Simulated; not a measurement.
## Simulated XPS, UPS and emission spectra of ScAl3

Wanted: projected DOS of ScAl3, weighted into photoemission and X-ray emission spectra, at several levels of theory.

Program: an electronic-structure code. Level of theory: DFT, PBE, plane-wave PAW, default files, scalar-relativistic, in the first sound run; inputs show where later runs differ. Results are calculated unless marked as measured.

## Step 1: Set-up

The structure is cubic, space group Pm-3m (No. 221). The conventional cell has a = 4.088 Å, b = 4.088 Å, c = 4.088 Å, α = 90.00°, β = 90.00°, γ = 90.00°. Sc has 12 Al at 2.89 Å nearest. Nearest to Al lie 8 Al at 2.89 Å and 4 Sc at 2.89 Å. Farther neighbours are not listed.

## Step 2: The base run

First the ground state, then the DOS by atom and shell, which the cross sections turn into spectra. The DOS is taken on a denser mesh than the density.

input.yaml

```yaml
crystal:
  lattice:
    - [4.08780657, 0.0, 0.0]
    - [0.0, 4.08780657, 0.0]
    - [0.0, 0.0, 4.08780657]
  atoms:
    - { symbol: Sc, position: [0.0, 0.0, 0.0] }
    - { symbol: Al, position: [0.5, 0.5, 0.0] }
    - { symbol: Al, position: [0.0, 0.5, 0.5] }
    - { symbol: Al, position: [0.5, 0.0, 0.5] }
kpoints:
  mp_grid: { grid: [10, 10, 10] }
  band_path:
    path:
      - [[0.0, 0.0, 0.0], [0.0, 0.5, 0.0], [0.5, 0.5, 0.0], [0.0, 0.0, 0.0], [0.5, 0.5, 0.5], [0.0, 0.5, 0.0]]
      - [[0.5, 0.5, 0.5], [0.5, 0.5, 0.0]]
    npoints: 15
scf:
  occupations: { method: fermi_dirac, width: 0.05 }
  n_extra_bands: 12
hamiltonian:
  xc: pbe
  pseudopotentials: { kind: paw }
output:
  forces: true
  stress: true
  dos:
    projected: true
    de: 0.05
    e_range: [-30, 12]
    nscf_kmesh: { grid: [14, 14, 14] }
  fatbands: true
  write_density: true
  write_potential: true
  elf: true
  volumetric_format: npy
```

Launch:

```bash
> dft run input.yaml --threads 2 --pin off --max-ram 4096MiB --backend cpu --events-out ev --progress --plain --runs-dir out
```

Numbers of over 12 decimals in the logs are rounded to 6 here.

Log:

```text
scf.n_extra_bands = 12 over 10 filled bands (N_el = 20.0): the run solves 22 bands
Engine: dft, aarch64-unknown-linux-gnu
Pseudopotentials: kind: paw
Pseudopotential: Sc, paw, valence charge 11, recommended cutoff 420 eV (normal), Sc.paw
Pseudopotential: Al, paw, valence charge 3, recommended cutoff 420 eV (normal), Al.paw
Functional definition: PBE
  parameter kappa = 0.804
  parameter beta = 0.066725
  exchange = pbe_x(kappa = kappa, mu = beta*pi^2/3)
  correlation = pbe_c(beta = beta)
Crystal: 4 atoms, lattice volume = 68.308 Å³
Basis set: ecut = 420 eV, 1357 PW (Γ), exchange–correlation on 60×60×60 points (8 copies of the dense FFT grid, shifted against one another)
Bands: 22, of which v1, the nominal top of the filled ones, is band 10 counted from 1 (9 counted from 0)
Symmetry: 48 space group operations
Space group: Pm-3m (ITA 221), of the structure as read, at distance tolerance 4.1e-5 Å
k-points: 56 of 1000
Non-local potential: Sc, projectors of the file, l = 0: 3, l = 1: 2, l = 2: 3, l = 3: 1
Non-local potential: Al, projectors of the file, l = 0: 2, l = 1: 2, l = 2: 1
PAW form: soft (Blöchl's): semilocal exchange-correlation on the pseudo side does not see the compensation charge
PAW one-centre angular grid: Sc, 590 points (default); XC on 64 Gauss nodes
PAW one-centre angular grid: Al, 110 points (default); XC on 64 Gauss nodes
Initial density: superposition of atomic densities (neutral atoms: chi_scale 0, normalization atom), corrected by the library's trained network
Initial wavefunctions: pseudopotential atomic-orbital guess
Functional: x = pbe(κ = 0.804, μ = 0.219515), c = pbe(β = 0.066725)
SCF iter   1: F=—  HF=-3750.138521 eV  |F-HF|=—  |Δ(HF+E_count)|=         —  Δρ=2.84e-3  dr2=1.60e-2  ethr=1.77e-3  ⟨swp⟩=5.1  Hψ=6271  notcnv=0  defer=45
preconditioner: auto → Kerker (q_TF=auto, 2.223 Å⁻¹)  [metal: Δε(μ)=0.068 eV  Ē_g=8.443 eV  σ=0.050 eV  W_gap=0.32  n_scr=18 (ndim 8)  ℏωp=15.6 eV  f_vac=0.000  D(μ)=1.19/eV (n_scr^D=6)]
SCF iter   2: F=—  HF=-3750.136077 eV  |F-HF|=—  |Δ(HF+E_count)|=   2.44e-3  Δρ=1.70e-3  dr2=5.76e-3  ethr=8.02e-5  ⟨swp⟩=1.0  Hψ=1680  notcnv=0  defer=117
SCF iter   3: F=—  HF=-3750.134736 eV  |F-HF|=—  |Δ(HF+E_count)|=   1.34e-3  Δρ=2.16e-4  dr2=7.43e-5  ethr=2.88e-5  ⟨swp⟩=1.9  Hψ=1233  notcnv=0  defer=117
SCF iter   4: F=—  HF=-3750.134765 eV  |F-HF|=—  |Δ(HF+E_count)|=   2.99e-5  Δρ=6.54e-5  dr2=6.15e-6  ethr=3.72e-7  ⟨swp⟩=2.1  Hψ=1309  notcnv=0  defer=117
SCF iter   5: F=—  HF=-3750.134764 eV  |F-HF|=—  |Δ(HF+E_count)|=   1.08e-6  Δρ=1.14e-5  dr2=1.75e-7  ethr=3.07e-8  ⟨swp⟩=1.5  Hψ=1100  notcnv=0  defer=117
SCF iter   6: F=-3750.134764 eV  HF=-3750.134764 eV  |F-HF|=1.03e-9  |Δ(HF+E_count)|=   2.93e-8  Δρ=1.03e-6  dr2=1.32e-9  ethr=5.00e-10  ⟨swp⟩=10.5  Hψ=6637  notcnv=0
SCF 1 converged in 6 iterations: F = -3750.134764 eV  dr2 = 1.32e-9
  greatest PAW one-centre occupation: 0.998 electrons in one spin orbital (limit 2), on the Sc atom at site 0 (counted from 0), in its partial waves of l = 0
NSCF: frozen V_eff on 92 k-points
NSCF: frozen V_eff on 120 k-points
SCF converged after 6 iterations
Free energy (F): -3750.134764 eV
Harris-Foulkes:  -3750.134764 eV  (|F-HF|=1.03e-9)
Internal energy: -3750.124157 eV  (E = F + TS)
E sigma→0 (E₀):  -3750.129461 eV
Entropy (-TS):   -0.010608 eV (-2.652 meV/atom)
Fermi energy:    9.263731 eV
--- Per-component energies (eV) ---
  E_band       = -125.016282
  E_kinetic    = 333.324928
  E_local      = -1006.380560  (includes V_loc(G=0)·N_el)
  E_nonlocal   = 114.860995
  E_hartree    = 389.952806
  E_xc         = -225.176974
  E_vxc        = -218.275944  (∫ρ·V_xc dr)
  E_paw        = -2358.553720  (= ΣΔE_a)
  E_vpaw       = -128.452601  (= ΣTr[D̂ρ^β])
  E_aug_tail   = 0.000002  (compensation charges beyond the density's cutoff)
  E_ewald      = -998.151633
  E_smearing   = -0.010608  (= −TS)
  E_closure    = -0.000000  (closes the sum)
  Σ components = -3750.134764   (vs F -3750.134764, Δ=0.00e0)
--- Forces (eV/Å), atoms counted from 1 ---
  atom   1  Sc    -0.00000000     0.00000000     0.00000000
  atom   2  Al     0.00000000     0.00000000     0.00000000
  atom   3  Al     0.00000000     0.00000000    -0.00000000
  atom   4  Al     0.00000000    -0.00000000    -0.00000000
  max |Σ_I F_I| component: 7.23e-31 eV/Å
--- Stress (GPa, compression-positive) ---
        1.145954       0.000000       0.000000
        0.000000       1.145954       0.000000
        0.000000       0.000000       1.145954
  P = ⅓ Tr σ = 1.1460 GPa (11.460 kbar)
--- Band table (eV; the first three rows and the last of 56) ---
  k-point 0: bands = [... 6 lower, 6.6296, 7.4346, 7.4346, 7.4346, 10.5044, 10.5532, 10.5532, 10.5532, ... 8 higher]
  k-point 1: bands = [... 6 lower, 6.7021, 7.4465, 7.4465, 7.9654, 10.4978, 10.4978, 10.5823, 10.8884, ... 8 higher]
  k-point 2: bands = [... 6 lower, 6.9132, 7.4758, 7.4758, 8.6003, 10.3811, 10.3811, 10.6612, 11.6842, ... 8 higher]
  k-point 55: bands = [... 6 lower, 4.4524, 4.7792, 6.2913, 6.2913, 6.2913, 10.2062, 11.8677, 11.8677, ... 8 higher]
```

Wall time 6.3 s (2 threads of Arm Neoverse V2, shared host); peak memory 0.37 GiB.

This step gave:

- free energy: -3750.1348 eV
- energy at zero smearing: -3750.1295 eV
- smearing term TS: 0.01061 eV
- Fermi energy: 9.264 eV
- symmetry operations: 48
- pressure: 1.146 GPa
- zero of energy: Fermi level
- share of occupied states in no projected shell: 0.0061 of the occupied states in the window
- DOS at the Fermi level: 1.375 states/eV/cell

Electronic bands along the path, in eV, zero at the Fermi level; # counts the bands kept:

```csv
point,#3,#4,#5,#6,#7,#8,#9,#10
Γ,-2.64,-1.83,-1.83,-1.83,1.24,1.29,1.29,1.29
0.47 of the way,-2.26,-1.78,-1.78,-0.45,1.08,1.08,1.43,2.57
X,-1.73,-1.73,-1.49,0.84,0.98,0.98,1.33,1.62
0.53 of the way,-4.00,-2.78,-1.25,-0.14,1.05,1.31,2.31,2.51
M,-5.65,-4.37,-0.55,-0.55,1.18,1.36,2.07,2.49
0.47 of the way,-4.72,-1.69,-1.49,0.07,0.09,1.26,2.65,2.69
Γ,-2.64,-1.83,-1.83,-1.83,1.24,1.29,1.29,1.29
0.47 of the way,-4.36,-3.67,-1.07,-1.07,1.38,1.76,1.76,2.09
R,-4.81,-4.49,-2.98,-2.98,-2.98,0.94,2.60,2.60
0.47 of the way,-3.92,-2.99,-2.54,-2.07,-0.28,2.20,2.51,2.66
X,-1.73,-1.73,-1.49,0.84,0.98,0.98,1.33,1.62
jump to R,-4.81,-4.49,-2.98,-2.98,-2.98,0.94,2.60,2.60
0.47 of the way,-5.29,-3.73,-2.27,-1.94,-1.94,1.92,2.55,3.14
M,-5.65,-4.37,-0.55,-0.55,1.18,1.36,2.07,2.49
```

Of the projections kept (Sc s, Sc d, Al s, Al p, not projected), the largest for each band there; the rest of the weight can lie on other orbitals:

```csv
point,#3,#4,#5,#6,#7,#8,#9,#10
Γ,Sc d 0.52,Al p 0.98,Al p 0.98,Al p 0.98,Sc s 0.49,Sc d 0.91,Sc d 0.91,Sc d 0.91
X,Al p 0.64,Al p 0.64,Sc d 0.59,Al s 0.98,Al p 0.93,Al p 0.93,not projected 0.36,Sc d 0.96
M,Al p 0.49,Al p 0.74,Sc d 0.56,Sc d 0.56,Al p 0.95,Sc d 0.49,Sc d 0.79,Sc d 0.96
Γ,Sc d 0.52,Al p 0.98,Al p 0.98,Al p 0.98,Sc s 0.49,Sc d 0.91,Sc d 0.91,Sc d 0.91
R,Al s 0.68,Al p 1.00,Al p 0.97,Al p 0.97,Al p 0.97,Sc s 0.97,Sc d 0.99,Sc d 0.99
X,Al p 0.64,Al p 0.64,Sc d 0.59,Al s 0.98,Al p 0.93,Al p 0.93,not projected 0.36,Sc d 0.96
```

The DOS has structure finer than the step of the table below, so its rows give means over 2 eV, whole bins alone (the curve runs from -29.2 to 6.53 eV). Peaks (eV: height): total -27.7: 60; Al 3p -1.8: 1.88, 0.9: 1.38, 3.5: 1.05, 4.6: 1.13; Sc 3d -1.6: 1.09, 0.9: 1.47, 2.5: 2.86, 4.0: 1.96; Al 3s 3.5: 0.848, 4.0: 0.847, 4.6: 0.584, 5.7: 0.744; Sc 4s 2.0: 0.670, 2.9: 0.238, 4.6: 0.161.

* holds the states left over by the projection beside any projected weight of its own. The DOS by E, zero at the Fermi level; means over each step; values in states/eV/cell:

```csv
E (eV),total,Al 3p,Sc 3d,Al 3s,Sc 4s,Sc 4p*,Sc 3p
-28,3.00,0.0458,2.4e-4,0.00671,4.6e-4,0,2.95
-26,0,0,0,0,0,0,0
-24,0,0,0,0,0,0,0
-22,0,0,0,0,0,0,0
-20,0,0,0,0,0,0,0
-18,0,0,0,0,0,0,0
-16,0,0,0,0,0,0,0
-14,0,0,0,0,0,0,0
-12,0,0,0,0,0,0,0
-10,0.162,0.0401,4.7e-4,0.0822,0.0383,8.8e-4,0
-8,0.715,0.337,0.0248,0.294,0.0490,0.00943,0
-6,1.06,0.537,0.0812,0.375,0.0494,0.0162,0
-4,1.28,0.690,0.196,0.345,0.0307,0.0191,0
-2,2.13,1.33,0.577,0.171,0.0212,0.0366,0
0,1.58,0.653,0.660,0.169,0.0284,0.0692,0
2,3.19,0.677,1.73,0.331,0.206,0.242,0
4,2.73,0.833,0.946,0.554,0.0783,0.313,0
```

Simulated valence spectra by photon energy, shown to 13 eV, since a deeper line would dwarf them at some energies; the 100 % can be that line's tail at the edge; this run's widths, added to any smearing of the DOS itself: Gaussian 0.1 eV, Lorentzian 0.2 eV. The intensity by binding energy, zero at the Fermi level; values in % of the maximum within 13 eV:

```csv
binding energy (eV),21.2 eV,60 eV,1486.7 eV,5414.7 eV
-1.0,1.80,1.80,1.86,1.23
-0.5,4.06,4.01,3.57,2.23
0.0,34.7,33.7,25.2,14.8
0.5,64.5,62.8,45.7,25.7
1.0,64.3,63.4,50.1,28.7
1.5,97.9,97.7,78.6,43.1
2.0,70.6,73.5,76.1,45.9
2.5,47.5,51.4,71.1,49.9
3.0,35.8,39.8,71.6,57.2
3.5,28.4,32.2,70.5,61.2
4.0,23.0,25.8,66.1,61.3
4.5,23.9,27.1,82.8,80.2
5.0,22.8,26.8,99.1,98.8
5.5,16.1,20.8,95.5,96.5
6.0,10.7,14.4,69.1,70.4
6.5,8.77,11.7,54.9,56.1
7.0,8.79,11.6,53.6,54.3
7.5,6.75,9.57,53.0,54.1
8.0,5.59,9.04,65.3,68.9
8.5,3.65,6.46,56.6,62.1
9.0,2.36,4.40,45.7,52.2
9.5,1.49,2.80,34.3,40.7
10.0,0.586,0.995,12.1,14.4
10.5,0.250,0.356,2.75,2.86
11.0,0.189,0.257,1.78,1.70
11.5,-,0.207,1.41,1.27
12.0,-,0.176,1.23,1.05
12.5,-,0.153,1.13,0.918
```

Maxima picked by a test of local sharpness, so broad peaks and shoulders can be missing; peaks within 0.45 eV of a curve's cut are left out. Valence peaks, by row:

```csv
photon energy (eV),binding energy (eV),height (% of the maximum within 13 eV),main shell,its share (%)
21.2,4.75,25.15,Sc 3d,84.91
21.2,1.55,100,Sc 3d,95.35
21.2,0.45,65.24,Sc 3d,96.73
60,27.7,294.8,Sc 3p,99.15
60,4.75,28.67,Sc 3d,68.15
60,1.55,100,Sc 3d,87.22
60,0.45,63.45,Sc 3d,90.98
1487,27.7,11744,Sc 3p,99.91
1487,8.15,66.87,Al 3s,79.32
1487,6.9,54.37,Al 3s,72.35
1487,5.1,100,Al 3s,79.36
1487,3.45,71.03,Al 3s,57.85
1487,2.85,72.6,Al 3s,49.04
1487,1.6,81.38,Al 3p,36.64
1487,0.5,45.79,Sc 3d,36.99
5415,27.7,7254,Sc 3p,99.88
5415,8.15,71.37,Al 3s,84.43
5415,6.9,55.13,Al 3s,81.06
5415,5.1,100,Al 3s,90.16
5415,3.5,61.43,Al 3s,76.77
```

The intensity has structure finer than the step of the table below, so its rows give means over 1 eV, whole bins alone (the curve runs from -29.2 to 1.43 eV). Peaks (eV: height): Sc L-alpha -1.6: 99.3; Al K-beta -1.9: 99.9; Al L2,3 -8.2: 67.8, -5.1: 100.0.

Shapes are the site's partial DOS without matrix elements, which overweights lines from ligand s bands. The intensity by emission energy less the core level's binding energy, zero at the Fermi level; means over each step; values in % of the unpolarised maximum:

```csv
emission energy less the core level's binding energy (eV),Sc L-alpha,Al K-beta,"Al L2,3"
-28,0.0588,4.26,2.32
-27,0.0231,1.53,0.0871
-26,0.0161,0.231,0.00133
-25,0.0171,0.133,0.00104
-24,0.0186,0.111,0.00103
-23,0.0204,0.107,0.00110
-22,0.0226,0.111,0.00121
-21,0.0251,0.120,0.00137
-20,0.0281,0.132,0.00156
-19,0.0317,0.149,0.00182
-18,0.0361,0.171,0.00215
-17,0.0415,0.199,0.00258
-16,0.0482,0.237,0.00318
-15,0.0569,0.289,0.00404
-14,0.0682,0.362,0.00534
-13,0.0837,0.474,0.00751
-12,0.106,0.665,0.0118
-11,0.141,1.08,0.0242
-10,0.225,3.40,11.4
-9,0.786,13.4,41.4
-8,3.10,25.2,59.7
-7,6.34,28.6,44.9
-6,8.78,37.6,63.5
-5,19.2,42.7,94.3
-4,22.1,46.9,55.3
-3,34.6,74.0,43.3
-2,72.3,94.8,30.1
-1,72.4,58.8,20.2
0,36.2,23.8,9.11
```

Shapes are the site's partial DOS without matrix elements, which overweights lines from ligand s bands. Emission peaks, by row:

```csv
line,energy (eV),height (%)
Sc L-alpha,-4.7,22.73
Sc L-alpha,-1.55,100
Sc L-alpha,-0.4,67.21
Al K-beta,-27.7,8.857
Al K-beta,-7.85,26.64
Al K-beta,-5.4,44.2
Al K-beta,-1.85,100
"Al L2,3",-27.7,11.11
"Al L2,3",-8.15,68.36
"Al L2,3",-6.95,46.48
"Al L2,3",-5.1,100
"Al L2,3",-3.5,50.17
"Al L2,3",-1.55,29.4
```

The broadened DOS, unweighted empty DOS by E, zero at the Fermi level; read off at these points:

```csv
E (eV),"broadened DOS, unweighted empty DOS (states/eV/cell)"
-0.93,1.7e-5
-0.62,0.00296
-0.23,0.202
-0.03,0.582
0.07,0.796
0.38,1.31
0.68,2.11
1.07,2.52
1.38,2.31
1.68,2.75
2.08,3.78
2.38,4.02
2.67,3.68
2.98,2.78
3.38,2.76
3.67,3.25
3.77,3.27
3.98,3.13
4.38,2.61
4.67,2.46
4.97,1.77
5.28,1.68
5.67,2.72
5.97,2.65
```

Electrostatic potential energy in the ac plane at fractional y = 0.000, with atoms of Sc and Al within 0.2 Å of it. With pseudopotentials it is smooth inside the atoms' cores, unlike the true potential.

Values in eV, 14 rows by 14 columns, each cell a mean:
```
-49 -46 -20  -4   6  10  11  11  11   9   3  -7 -32 -47
-37 -28 -10   0   7   9  11  11  10   9   5  -2 -17 -32
 -9  -6   1   5   8   8   7   7   7   8   7   4  -2  -7
  2   4   6   7   6   4   0  -1   1   5   7   7   5   3
  9   9   9   7   1  -6  -8  -8  -8  -4   5   8   9   9
 11  11  10   6  -3  -8  -3   0  -5  -8   1   7  10  11
 11  11  10   6  -6  -7   3   5   0  -8  -1   7  11  11
 11  11  10   6  -5  -8   1   3  -3  -8   0   7  11  11
 10  10   9   7   0  -7  -8  -7  -8  -6   4   8   9  10
  6   7   8   7   5   0  -5  -6  -3   1   6   8   7   6
 -6  -3   2   6   7   7   6   6   6   7   7   5   0  -4
-24 -18  -5   2   8   9  10  10  10   9   6   1 -10 -20
-49 -43 -18  -3   7  10  11  11  11   9   4  -6 -28 -46
-49 -49 -24  -6   6  10  11  11  11   9   2  -9 -37 -49
```
Columns run along a (4.1 Å; values clipped at the 3rd and 97th percentile), rows up along c (4.1 Å). Atoms in or near the plane, at fractional coordinates: Sc at (0.00, 0.00), Al at (0.50, 0.50).

Valence density in the ac plane at fractional y = 0.000, with atoms of Sc and Al within 0.2 Å of it. It is the smooth field of the valence electrons, not physical close to the nuclei.

Ten even steps from '0' (0.1 e/Å³) to '9' (7.3 e/Å³), each cell a mean:
```
97200000000048
54100000000024
10000000000000
00000000000000
00000000000000
00000000000000
00000000000000
00000000000000
00000000000000
00000000000000
00000000000000
32000000000012
86200000000047
98300000000159
```
Columns run along a (4.1 Å), rows up along c (4.1 Å). Atoms in or near the plane, at fractional coordinates: Sc at (0.00, 0.00), Al at (0.50, 0.50).

ELF in the ac plane at fractional y = 0.000, with atoms of Sc and Al within 0.2 Å of it. It is the smooth field of the valence electrons, not physical close to the nuclei.

Ten even steps from '0' (0.05) to '9' (0.71), each cell a mean:
```
48930255410497
99611467630289
54114788862124
00136888885200
12477622368631
34787200038864
56896013028875
45786101028865
22577510268742
00257766776410
32115789873113
98412578741169
68820256420498
06930245310594
```
Columns run along a (4.1 Å), rows up along c (4.1 Å). Atoms in or near the plane, at fractional coordinates: Sc at (0.00, 0.00), Al at (0.50, 0.50).

The spectra weight each projected shell by its atomic cross section (Dirac–Hartree–Slater) and angular factor, for unpolarised light with the analyser at 45° from the beam. Broadening, on top of any smearing of the DOS itself: a Gaussian of 0.1 eV and a Lorentzian of 0.2 eV plus 0 times the binding energy (full widths), Fermi edge at 300 K. Curves are cut 10 eV under the photon energy, above any shell that the free atom's threshold puts out of reach, or at the lower edge of the window: 11.2 eV at 21.2 eV, 29.2 eV at 60 eV, 29.2 eV at 1486.7 eV and 29.2 eV at 5414.7 eV. A star in tables and legends marks shells that hold the states left over by the projection (0.6 % of the filled ones), a stand-in for orbitals that the files don't project on. Dipole terms alone, which is rough above 3 keV; no background, satellites or final-state effects.

Share of each shell in the spectrum's area (%), by photon energy:

```csv
shell,21.2 eV,60 eV,1486.7 eV,5414.7 eV
Sc 4s,0.3,0.3,0.7,1.8
Sc 3p,0.0,24.7,86.6,81.8
Sc 3d,89.6,56.9,1.5,0.3
Al 3s,3.9,5.7,8.3,14.5
Al 3p,6.0,12.3,2.8,1.6
```

Cross sections used, in Mb an electron:

```csv
shell,21.2 eV,60 eV,1486.7 eV,5414.7 eV
Sc 4s,0.085,0.041,2.0e-4,1.1e-5
Sc 3p,-,0.15,0.0015,2.8e-5
Sc 3d,3.1,1.0,5.7e-5,2.6e-7
Al 3s,0.15,0.11,3.5e-4,1.3e-5
Al 3p,0.070,0.084,4.0e-5,4.4e-7
```

At the Fermi level the DOS is 1.38 states/eV a cell, and on the broadened curves Sc 3d holds 44 % of the total there.

(Part 1 of 3 ends here.)

[Logs are printed without paths, hosts, clocks, repeated set-up lines and the standing remarks that a program may print on its own settings, such as how far it seeks lower states.]

[Hosts, paths, dates, database ids (printed as entryN), source tags and the programs' standing remarks are cut or masked in the printed files.]

[Maps of the electrostatic potential energy from the program leave out the sawtooth potential of an applied field or a dipole correction, so their vacuum need not be flat; work functions include it.]

[Peak lists hold at most the 14 tallest peaks of each spectrum; further lines can be left out.]
